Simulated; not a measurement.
# Calculated records

```cif
data_re
_symmetry_space_group_name_H-M 'P 1'
_symmetry_Int_Tables_number 1
_cell_length_a 2.7600
_cell_length_b 2.7600
_cell_length_c 31.3722
_cell_angle_alpha 90.000
_cell_angle_beta 90.000
_cell_angle_gamma 60.000
_cell_volume 206.96
loop_
_atom_site_label
_atom_site_type_symbol
_atom_site_fract_x
_atom_site_fract_y
_atom_site_fract_z
_atom_site_occupancy
Re1 Re 0.00000 0.00000 0.28688 1
Re2 Re 0.66667 0.66667 0.35792 1
Re3 Re 0.00000 0.00000 0.42896 1
Re4 Re 0.66667 0.66667 0.50000 1
Re5 Re 0.00000 0.00000 0.57104 1
Re6 Re 0.66667 0.66667 0.64208 1
Re7 Re 0.00000 0.00000 0.71312 1
_calc_subject 'Work function of Re(0001): what the settings cost and change'
_calc_method 'plane-wave DFT, PBE, built-in PAW'
_calc_program 'unnamed code'
_calc_settings_of_one_run 'metal Re, face 0001, setting cutoff 200 eV'
_calc_cost '13 runs, 5 min in all on 2 threads of Arm Neoverse V2, shared host (the runs of this entry)'
_calc_notes 'The program’s warnings: cutoff below recommended, model core unresolved on the dense grid and vacuum density over bound. Against the finest mesh, 26 points along a, the coarser ones are off by +0.00 (3), -0.03 (6) and +0.02 (11) eV. The program marks the value as in doubt in “cutoff 200 eV”. The ladder’s slabs use the tabulated experimental lattice constant (two decimals; a low-temperature value for the alkali metals).'
_calc_work_function_cutoff_200_ev '5.294 eV'
_calc_work_function_cutoff_420_ev '5.030 eV'
_calc_work_function_cutoff_600_ev '5.029 eV'
_calc_work_function_mesh_6x6 '5.001 eV'
```

[Logs are printed without paths, hosts, clocks, repeated set-up lines and the standing remarks that a program may print on its own settings, such as how far it seeks lower states.]

[Hosts, paths, dates, database ids (printed as entryN), source tags and the programs' standing remarks are cut or masked in the printed files.]

[Maps of the electrostatic potential energy from the program leave out the sawtooth potential of an applied field or a dipole correction, so their vacuum need not be flat; planar profiles and work functions include it.]
